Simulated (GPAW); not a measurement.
## How the plane-wave cutoff moves the magnetism of free-standing square Fe monolayer, spacing 2.671 A

Aim: see how far moments and order energies of free-standing square Fe monolayer, spacing 2.671 A move with the plane-wave cutoff, and what each rung costs.

Method: revPBE; plane waves with GPAW's PAW setups, scalar-relativistic, in GPAW 26.7.0.

**1. Set-up**

The cell holds 1 atom: 1 Fe. Its edges and angles: a = 2.671 Å, b = 2.671 Å, c = 14.000 Å, α = 90.0°, β = 90.0°, γ = 90.0°. model lattice. Vacuum lies along c.

**2. Rung 1 (250 eV), start ferro +**

The ladder starts at a low cutoff and climbs, to see from where on the results stand still.

Input file order1.py:

```python
import json
import numpy as np
from ase import Atoms
from ase.parallel import paropen, parprint
from gpaw import GPAW

atoms = Atoms(['Fe'],
    cell=[[2.671, 0.0, 0.0],
         [0.0, 2.671, 0.0],
         [0.0, 0.0, 14.0]],
    scaled_positions=[[0.0, 0.0, 0.5]],
    pbc=True,
    magmoms=[2.8])
atoms.calc = GPAW(mode={'name': 'pw', 'ecut': 250},
    xc='revPBE',
    kpts={'size': (10, 10, 1), 'gamma': True},
    occupations={'name': 'fermi-dirac', 'width': 0.05},
    convergence={'density': 1e-05, 'energy': 1e-05},
    maxiter=200,
    symmetry={'tolerance': 1e-4},
    txt='order1.txt')
e = atoms.get_potential_energy(force_consistent=True)
res = {'free_energy': e, 'energy_sigma0': atoms.get_potential_energy(), 'fermi_energy': atoms.calc.get_fermi_level()}
res['moments'] = atoms.get_magnetic_moments().tolist()
res['total'] = atoms.get_magnetic_moment()
parprint('site moments (muB):', np.round(res['moments'], 3))
parprint(f"total moment: {res['total']:.3f} muB")
parprint(f'free energy: {e:.6f} eV')
atoms.calc.write('order1.gpw')
with paropen('results.json', 'w') as f:
    json.dump(res, f)
```

On the command line:

```
OMP_NUM_THREADS=1 python3 order1.py > order1.log
```

The program printed:

```text
site moments (muB): [3.036]
total moment: 3.220 muB
free energy: -6.269557 eV

--- order1.txt ---
Input parameters:
  mode=PW(ecut=250),
  convergence={'density': 1e-05, 'energy': 1e-05},
  kpts=MonkhorstPack(size=(10, 10, 1), gamma=True),
  maxiter=200,
  occupations=Occupations(name='fermi-dirac', width=0.05),
  symmetry=Symmetry(tolerance=0.0001),
  xc=XC(name='revPBE')

Diagonalizing LCAO Hamiltonian
Converting LCAO to pw mode
   .------.
  /|      |
 * |      |
 | |      |
 | |      |
 | |      |
 | |      |
 | |      |
 | |      |
 | |      |
 Fe|      |
 | |      |
 | |      |
 | |      |
 | |      |
 | |      |
 | |      |
 | .------.
 |/      /
 *------*

Atoms  # Å, Bohr magnetons
|   | symbol |        x |        y |        z |    initial magnetic moments |
|---|--------|----------|----------|----------|-----------------------------|
| 0 |     Fe | 0.000000 | 0.000000 | 7.000000 | ( 0.0000,  0.0000,  2.8000) |

Unit cell  # Å
| periodic |        x |        y |         z |   lengths |    angles |
|----------|----------|----------|-----------|-----------|-----------|
|      yes | 2.671000 | 0.000000 |  0.000000 |  2.671000 | 90.000000 |
|      yes | 0.000000 | 2.671000 |  0.000000 |  2.671000 | 90.000000 |
|      yes | 0.000000 | 0.000000 | 14.000000 | 14.000000 | 90.000000 |

Number of symmetries: 16

BZ-sampling:
  Number of BZ points: 100
  Number of IBZ points: 21

  Monkhorst-Pack size: [10, 10, 1]
  Monkhorst-Pack shift: [0.05, 0.05, 0.0]

Plane wave coefficients: 914
Cutoff: 250.0 eV

Spin-components: 2 (collinear spins)
Bands:           9
Projectors:      6
Spin-degeneracy: 1
Datatype:        complex128

Parallelization:
  kpt:    1
  domain: 1
  band:   1

Density:
  Valence electrons: 8.0
  Components: 2
  Grid points: [10 10 54]
  Charge: 0.0  # |e|

Potential:
  Grid points: [10 10 54]

[... setups left out ...]
Reference energy: -34623.248058  # eV

eigensolver:
  PPCG
  Converge bands: occupied
  niter=2

density mixing:
  MSR1-Mixer
  Pratt-step length: 0.05
  Maximum mixing coefficient: 0.75
  Old densities: 10
  SVD Regularization: 0.005
  Good broyden scale: 1.0
  Trust region scale: 1.0
  Backstep threshold: 4.0
  History deletion threshold: 6.0
  Fourier metric: weight=20.0, sigma=0.015

occupation numbers:
  Fermi-Dirac:
    width: 0.0500  # eV

poisson solver:
  ecut: 2000.0  # eV

xc functional:
  name: revPBE with 2 nearest neighbor stencil

convergence criteria:
- Maximum integral of absolute [dens]ity change: 1e-05 electrons / valence electron
- Maximum [total energy] change in last 3 cyles: 1e-05 eV / valence electron
- Maximum integral of absolute [eigenst]ate change: 4e-08 eV^2 / valence electron
maximum number of iterations: 200

SCF iterations
|iter     |      energy | eigst |  dens |  magmom |
|---------|-------------|-------|-------|---------|
|iter:   1|       0s |   -6.449160 | -0.35 |       |  +2.8053|
|iter:   2|       1s |   -6.319376 | -1.72 | -0.72 |  +2.8147|
|iter:   3|       1s |   -6.181914 | -1.48 | -0.77 |  +2.9970|
|iter:   4|       1s |   -6.233578 | -2.25 | -1.09 |  +3.1663|
|iter:   5|       2s |   -6.255891 | -2.76 | -1.49 |  +3.2229|
|iter:   6|       2s |   -6.260774 | -3.08 | -1.81 |  +3.2272|
|iter:   7|       2s |   -6.260852 | -4.53 | -2.47 |  +3.2211|
|iter:   8|       3s |   -6.260892 | -5.01 | -2.74 |  +3.2183|
|iter:   9|       3s |   -6.260895c| -6.16 | -3.41 |  +3.2192|
|iter:  10|       3s |   -6.260893c| -6.75 | -3.75 |  +3.2197|
|iter:  11|       3s |   -6.260894c| -7.71c| -4.69 |  +3.2198|
|iter:  12|       4s |   -6.260894c| -7.95c| -4.90 |  +3.2198|
|iter:  13|       4s |   -6.260894c| -8.43c| -5.34c|  +3.2198|

Converged in 13 steps
Energy contributions relative to reference atoms: (reference = -34623.248058)

Energy contributions:
  Kinetic:           7.143922
  Coulomb:          -5.997680
  Zero:              0.391279
  External:          0.000000
  Xc:               -7.789752
  Entropy:          -0.017325
  Spinorbit:         0.000000
  ----------------------------
  Free energy:      -6.269557
  Extrapolated:     -6.260894

dipole moment: (-6.458960, -6.458960, -0.000069)  # |e|*Ang

Total magnetic moment: (0.000000, 0.000000, 3.219781)

Local magnetic moments
|        x |        y |        z |
|----------|----------|----------|
| 0.000000 | 0.000000 | 3.036386 |  # Fe   0

Fermi level: -2.146
Eigenvalues  # (at kpt = [0.000, 0.000, 0.000])
| band index |      eig [eV] | occ [0-1] |      eig [eV] | occ [0-1] |
|------------|---------------|-----------|---------------|-----------|
|          0 |        -7.179 |     1.000 |        -6.557 |     1.000 |
|          1 |        -5.406 |     1.000 |        -3.177 |     1.000 |
|          2 |        -5.221 |     1.000 |        -1.942 |     0.017 |
|          3 |        -4.065 |     1.000 |        -1.490 |     0.000 |
|          4 |        -4.065 |     1.000 |        -1.069 |     0.000 |
|          5 |        -3.642 |     1.000 |        -1.069 |     0.000 |
|          6 |        -1.850 |     0.003 |        -0.067 |     0.000 |
|          7 |         1.229 |     0.000 |         1.363 |     0.000 |
|          8 |         2.345 |     0.000 |         2.415 |     0.000 |

No gap
No difference between direct/indirect transitions
```

Elapsed: 5.6 s, on 1 MPI rank of AMD EPYC 9R14 (Zen 4), shared host; peak memory 0.14 GiB.

Numbers from this step:

- magnetization: 3.220 μB
- final state: ferromagnetic
- largest moment: 3.036 μB

After 13 cycles the largest moment stands at 3.04 μB.

**3. Rung 1 (250 eV), start antiferro q=(1/2,1/2,0) +-**

The second start gives the energy difference between the two end states, the quantity that is followed up the ladder. Its q is in fractions of the reciprocal vectors of the first run's cell.

Input file order2.py:

```python
import json
import numpy as np
from ase import Atoms
from ase.parallel import paropen, parprint
from gpaw import GPAW

atoms = Atoms(['Fe', 'Fe'],
    cell=[[5.342, 0.0, 0.0],
         [2.671, 2.671, 0.0],
         [0.0, 0.0, 14.0]],
    scaled_positions=[[0.0, 0.0, 0.5],
         [0.5, 0.0, 0.5]],
    pbc=True,
    magmoms=[2.8, -2.8])
atoms.calc = GPAW(mode={'name': 'pw', 'ecut': 250},
    xc='revPBE',
    kpts={'size': (5, 10, 1), 'gamma': True},
    occupations={'name': 'fermi-dirac', 'width': 0.05},
    convergence={'density': 1e-05, 'energy': 1e-05},
    maxiter=200,
    symmetry={'tolerance': 1e-4},
    txt='order2.txt')
e = atoms.get_potential_energy(force_consistent=True)
res = {'free_energy': e, 'energy_sigma0': atoms.get_potential_energy(), 'fermi_energy': atoms.calc.get_fermi_level()}
res['moments'] = atoms.get_magnetic_moments().tolist()
res['total'] = atoms.get_magnetic_moment()
parprint('site moments (muB):', np.round(res['moments'], 3))
parprint(f"total moment: {res['total']:.3f} muB")
parprint(f'free energy: {e:.6f} eV')
atoms.calc.write('order2.gpw')
with paropen('results.json', 'w') as f:
    json.dump(res, f)
```

On the command line:

```
OMP_NUM_THREADS=1 python3 order2.py > order2.log
```

The program printed:

```text
UserWarning: Initial realspace grid (20,14,54) inconsistent with symmetries.
UserWarning: Using symmetrized grid: (20,20,54).

site moments (muB): [ 2.917 -2.917]
total moment: -0.000 muB
free energy: -11.982497 eV

--- order2.txt ---
Input parameters:
  mode=PW(ecut=250),
  convergence={'density': 1e-05, 'energy': 1e-05},
  kpts=MonkhorstPack(size=(5, 10, 1), gamma=True),
  maxiter=200,
  occupations=Occupations(name='fermi-dirac', width=0.05),
  symmetry=Symmetry(tolerance=0.0001),
  xc=XC(name='revPBE')

Diagonalizing LCAO Hamiltonian
Converting LCAO to pw mode

       Fe    Fe

Atoms  # Å, Bohr magnetons
|   | symbol |        x |        y |        z |    initial magnetic moments |
|---|--------|----------|----------|----------|-----------------------------|
| 0 |     Fe | 0.000000 | 0.000000 | 7.000000 | ( 0.0000,  0.0000,  2.8000) |
| 1 |     Fe | 2.671000 | 0.000000 | 7.000000 | ( 0.0000,  0.0000, -2.8000) |

Number of symmetries: 8

BZ-sampling:
  Number of BZ points: 50
  Number of IBZ points: 18

  Monkhorst-Pack size: [5, 10, 1]
  Monkhorst-Pack shift: [0.0, 0.05, 0.0]

Plane wave coefficients: 1828
Cutoff: 250.0 eV

Spin-components: 2 (collinear spins)
Bands:           14
Projectors:      12
Spin-degeneracy: 1
Datatype:        complex128

Parallelization:
  kpt:    1
  domain: 1
  band:   1

Density:
  Valence electrons: 16.0
  Components: 2
  Grid points: [20 20 54]
  Charge: 0.0  # |e|

Potential:
  Grid points: [20 20 54]

[... setups left out ...]
Reference energy: -69246.496115  # eV

convergence criteria:
- Maximum integral of absolute [dens]ity change: 1e-05 electrons / valence electron
[...]
|iter:  26|      21s |  -11.954141c| -7.33 | -4.06 |  -0.0000|
|iter:  27|      22s |  -11.954141c| -7.48c| -3.89 |  -0.0000|
|iter:  28|      23s |  -11.954140c| -7.55c| -4.44 |  -0.0000|
|iter:  29|      24s |  -11.954140c| -7.87c| -4.78 |  -0.0000|
|iter:  30|      24s |  -11.954140c| -8.36c| -5.44c|  -0.0000|

Converged in 30 steps
Energy contributions relative to reference atoms: (reference = -69246.496115)

Energy contributions:
  Kinetic:          11.526959
  Coulomb:          -9.613396
  Zero:              0.775723
  External:          0.000000
  Xc:              -14.615070
  Entropy:          -0.056713
  Spinorbit:         0.000000
  ----------------------------
  Free energy:     -11.982497
  Extrapolated:    -11.954140

dipole moment: (-25.922999, -12.961486, -0.000137)  # |e|*Ang

Total magnetic moment: (0.000000, 0.000000, -0.000001)

Local magnetic moments
|        x |        y |         z |
|----------|----------|-----------|
| 0.000000 | 0.000000 |  2.916765 |  # Fe   0
| 0.000000 | 0.000000 | -2.916767 |  # Fe   1

Fermi level: -2.240
Eigenvalues  # (at kpt = [0.000, 0.000, 0.000])
| band index |      eig [eV] | occ [0-1] |      eig [eV] | occ [0-1] |
|------------|---------------|-----------|---------------|-----------|
|          0 |        -7.152 |     1.000 |        -7.152 |     1.000 |
|          1 |        -5.696 |     1.000 |        -5.696 |     1.000 |
|          2 |        -5.291 |     1.000 |        -5.291 |     1.000 |
|          3 |        -5.095 |     1.000 |        -5.095 |     1.000 |
|          4 |        -4.916 |     1.000 |        -4.916 |     1.000 |
[...]
|         10 |        -1.573 |     0.000 |        -1.573 |     0.000 |
|         11 |        -1.557 |     0.000 |        -1.557 |     0.000 |
|         12 |         1.316 |     0.000 |         1.316 |     0.000 |
|         13 |         2.909 |     0.000 |         2.909 |     0.000 |

No gap
No difference between direct/indirect transitions
```

The job ended after 27 s (1 MPI rank; peak memory 0.2 GiB).

Read from the output:

```
magnetization  : 0 μB
final state    : antiferromagnetic
largest moment : 2.917 μB
```

This start lies +278.3 meV a seeded atom from the first; its largest moment is 2.92 μB.

**4. Rung 2 (325 eV), start ferro +**

order1.py is the script of step 2 with these lines changed:

```diff
@@ -13,3 +13,3 @@
     magmoms=[2.8])
-atoms.calc = GPAW(mode={'name': 'pw', 'ecut': 250},
+atoms.calc = GPAW(mode={'name': 'pw', 'ecut': 325},
     xc='revPBE',
```

On the command line:

```
OMP_NUM_THREADS=1 python3 order1.py > order1.log
```

The program printed:

```text
site moments (muB): [3.037]
total moment: 3.220 muB
free energy: -6.338484 eV

--- order1.txt ---
Input parameters:
  mode=PW(ecut=325),
  convergence={'density': 1e-05, 'energy': 1e-05},
  kpts=MonkhorstPack(size=(10, 10, 1), gamma=True),
  maxiter=200,
  occupations=Occupations(name='fermi-dirac', width=0.05),
  symmetry=Symmetry(tolerance=0.0001),
  xc=XC(name='revPBE')

Diagonalizing LCAO Hamiltonian
[...]
|          3 |        -4.063 |     1.000 |        -1.492 |     0.000 |
|          4 |        -4.063 |     1.000 |        -1.066 |     0.000 |
|          5 |        -3.636 |     1.000 |        -1.066 |     0.000 |
|          6 |        -1.844 |     0.002 |        -0.056 |     0.000 |
|          7 |         1.278 |     0.000 |         1.372 |     0.000 |
|          8 |         2.384 |     0.000 |         2.402 |     0.000 |

No gap
No difference between direct/indirect transitions


[key lines of the parts left out:]
Free energy:      -6.338484
Converged in 13 steps
dipole moment: (-6.456605, -6.456605, -0.000069)  # |e|*Ang
Fermi level: -2.146
```

The job ended after 7 s (1 MPI rank; peak memory 0.16 GiB).

This step gave:

```
magnetization  : 3.220 μB
final state    : ferromagnetic
largest moment : 3.037 μB
```

The largest moment is that of rung 1, at 1.3 times its CPU time.

**5. Rung 2 (325 eV), start antiferro q=(1/2,1/2,0) +-**

order2.py is the script of step 3 with these lines changed:

```diff
@@ -14,3 +14,3 @@
     magmoms=[2.8, -2.8])
-atoms.calc = GPAW(mode={'name': 'pw', 'ecut': 250},
+atoms.calc = GPAW(mode={'name': 'pw', 'ecut': 325},
     xc='revPBE',
```

On the command line:

```
OMP_NUM_THREADS=1 python3 order2.py > order2.log
```

The program printed:

```text
UserWarning: Initial realspace grid (24,16,60) inconsistent with symmetries.
UserWarning: Using symmetrized grid: (24,24,60).

site moments (muB): [ 2.917 -2.917]
total moment: 0.000 muB
free energy: -12.117949 eV

--- order2.txt ---
Input parameters:
  mode=PW(ecut=325),
  convergence={'density': 1e-05, 'energy': 1e-05},
  kpts=MonkhorstPack(size=(5, 10, 1), gamma=True),
  maxiter=200,
[...]
|          3 |        -5.093 |     1.000 |        -5.093 |     1.000 |
|          4 |        -4.915 |     1.000 |        -4.915 |     1.000 |
[...]
|         10 |        -1.569 |     0.000 |        -1.569 |     0.000 |
|         11 |        -1.551 |     0.000 |        -1.551 |     0.000 |
|         12 |         1.344 |     0.000 |         1.344 |     0.000 |
|         13 |         2.992 |     0.000 |         2.992 |     0.000 |

No gap
No difference between direct/indirect transitions


[key lines of the parts left out:]
Free energy:     -12.117949
Converged in 15 steps
dipole moment: (-25.914695, -12.957334, -0.000137)  # |e|*Ang
Fermi level: -2.239
```

Run time: 26 s. Hardware: 1 MPI rank; peak memory 0.24 GiB.

Read from the output:

| Item | Value |
| --- | --- |
| magnetization | 0 μB |
| final state | antiferromagnetic |
| largest moment | 2.917 μB |

This start lies +279.5 meV a seeded atom from the first, a change of +1.2 meV since rung 1; its largest moment is 2.92 μB.

**6. Rung 3 (400 eV), start ferro +**

order1.py is the script of step 4 with these lines changed:

```diff
@@ -13,3 +13,3 @@
     magmoms=[2.8])
-atoms.calc = GPAW(mode={'name': 'pw', 'ecut': 325},
+atoms.calc = GPAW(mode={'name': 'pw', 'ecut': 400},
     xc='revPBE',
```

On the command line:

```
OMP_NUM_THREADS=1 python3 order1.py > order1.log
```

The program printed:

```text
site moments (muB): [3.042]
total moment: 3.220 muB
free energy: -6.473423 eV

--- order1.txt ---
Input parameters:
  mode=PW(ecut=400),
  convergence={'density': 1e-05, 'energy': 1e-05},
  kpts=MonkhorstPack(size=(10, 10, 1), gamma=True),
  maxiter=200,
  occupations=Occupations(name='fermi-dirac', width=0.05),
  symmetry=Symmetry(tolerance=0.0001),
  xc=XC(name='revPBE')

Diagonalizing LCAO Hamiltonian
[...]
|          3 |        -4.071 |     1.000 |        -1.490 |     0.000 |
|          4 |        -4.071 |     1.000 |        -1.072 |     0.000 |
|          5 |        -3.646 |     1.000 |        -1.072 |     0.000 |
|          6 |        -1.841 |     0.002 |        -0.063 |     0.000 |
|          7 |         1.312 |     0.000 |         1.407 |     0.000 |
|          8 |         2.398 |     0.000 |         2.411 |     0.000 |

No gap
No difference between direct/indirect transitions


[key lines of the parts left out:]
Free energy:      -6.473423
Converged in 13 steps
dipole moment: (-6.451713, -6.451713, -0.000069)  # |e|*Ang
Fermi level: -2.147
```

The job ended after 8.1 s (1 MPI rank; peak memory 0.18 GiB).

Numbers from this step:

```yaml
magnetization: 3.220 μB
final_state: ferromagnetic
largest_moment: 3.042 μB
```

The largest moment moves by +0.01 μB from rung 2, at 1.2 times its CPU time.

**7. Rung 3 (400 eV), start antiferro q=(1/2,1/2,0) +-**

order2.py is the script of step 5 with these lines changed:

```diff
@@ -14,3 +14,3 @@
     magmoms=[2.8, -2.8])
-atoms.calc = GPAW(mode={'name': 'pw', 'ecut': 325},
+atoms.calc = GPAW(mode={'name': 'pw', 'ecut': 400},
     xc='revPBE',
```

On the command line:

```
OMP_NUM_THREADS=1 python3 order2.py > order2.log
```

The program printed:

```text
UserWarning: Initial realspace grid (25,18,70) inconsistent with symmetries.
UserWarning: Using symmetrized grid: (25,25,70).

site moments (muB): [ 2.919 -2.919]
total moment: -0.000 muB
free energy: -12.383625 eV

--- order2.txt ---
Input parameters:
  mode=PW(ecut=400),
  convergence={'density': 1e-05, 'energy': 1e-05},
  kpts=MonkhorstPack(size=(5, 10, 1), gamma=True),
  maxiter=200,
[...]
|          3 |        -5.098 |     1.000 |        -5.098 |     1.000 |
|          4 |        -4.912 |     1.000 |        -4.912 |     1.000 |
[...]
|         10 |        -1.567 |     0.000 |        -1.567 |     0.000 |
|         11 |        -1.550 |     0.000 |        -1.550 |     0.000 |
|         12 |         1.374 |     0.000 |         1.374 |     0.000 |
|         13 |         3.008 |     0.000 |         3.008 |     0.000 |

No gap
No difference between direct/indirect transitions


[key lines of the parts left out:]
Free energy:     -12.383625
Converged in 16 steps
dipole moment: (-25.893049, -12.946512, -0.000137)  # |e|*Ang
Fermi level: -2.238
```

Elapsed: 29 s, on 1 MPI rank; peak memory 0.28 GiB.

Read from the output:

* magnetization: 0 μB
* final state: antiferromagnetic
* largest moment: 2.919 μB

This start lies +281.6 meV a seeded atom from the first, a change of +2.1 meV since rung 2; its largest moment is 2.92 μB.

**8. Rung 4 (500 eV), start ferro +**

order1.py is the script of step 6 with these lines changed:

```diff
@@ -13,3 +13,3 @@
     magmoms=[2.8])
-atoms.calc = GPAW(mode={'name': 'pw', 'ecut': 400},
+atoms.calc = GPAW(mode={'name': 'pw', 'ecut': 500},
     xc='revPBE',
```

On the command line:

```
OMP_NUM_THREADS=1 python3 order1.py > order1.log
```

The program printed:

```text
site moments (muB): [3.044]
total moment: 3.220 muB
free energy: -6.579140 eV

--- order1.txt ---
Input parameters:
  mode=PW(ecut=500),
  convergence={'density': 1e-05, 'energy': 1e-05},
  kpts=MonkhorstPack(size=(10, 10, 1), gamma=True),
  maxiter=200,
  occupations=Occupations(name='fermi-dirac', width=0.05),
  symmetry=Symmetry(tolerance=0.0001),
  xc=XC(name='revPBE')

Diagonalizing LCAO Hamiltonian
[...]
|          3 |        -4.077 |     1.000 |        -1.491 |     0.000 |
|          4 |        -4.077 |     1.000 |        -1.074 |     0.000 |
|          5 |        -3.654 |     1.000 |        -1.074 |     0.000 |
|          6 |        -1.839 |     0.002 |        -0.062 |     0.000 |
|          7 |         1.306 |     0.000 |         1.400 |     0.000 |
|          8 |         2.394 |     0.000 |         2.411 |     0.000 |

No gap
No difference between direct/indirect transitions


[key lines of the parts left out:]
Free energy:      -6.579140
Converged in 13 steps
dipole moment: (-6.444887, -6.444887, -0.000069)  # |e|*Ang
Fermi level: -2.148
```

Run time: 9.2 s. Hardware: 1 MPI rank; peak memory 0.19 GiB.

This step gave:

| Item | Value |
| --- | --- |
| magnetization | 3.220 μB |
| final state | ferromagnetic |
| largest moment | 3.044 μB |

The largest moment is that of rung 3, at 1.1 times its CPU time.

(Continued in part 2 of 2.)

[Logs and program files are shortened in this print: banners, set-up blocks, solver, clock and traceback lines can be left out without a mark of their own.]

[Logs are printed without paths, hosts, clocks, repeated set-up lines and the standing remarks that a program may print on its own settings, such as how far it seeks lower states.]

[Hosts, paths, dates, database ids (printed as entryN), source tags and the programs' standing remarks are cut or masked in the printed files.]

[Where a cell is said to come from a database of computed structures, the database is the Materials Project.]
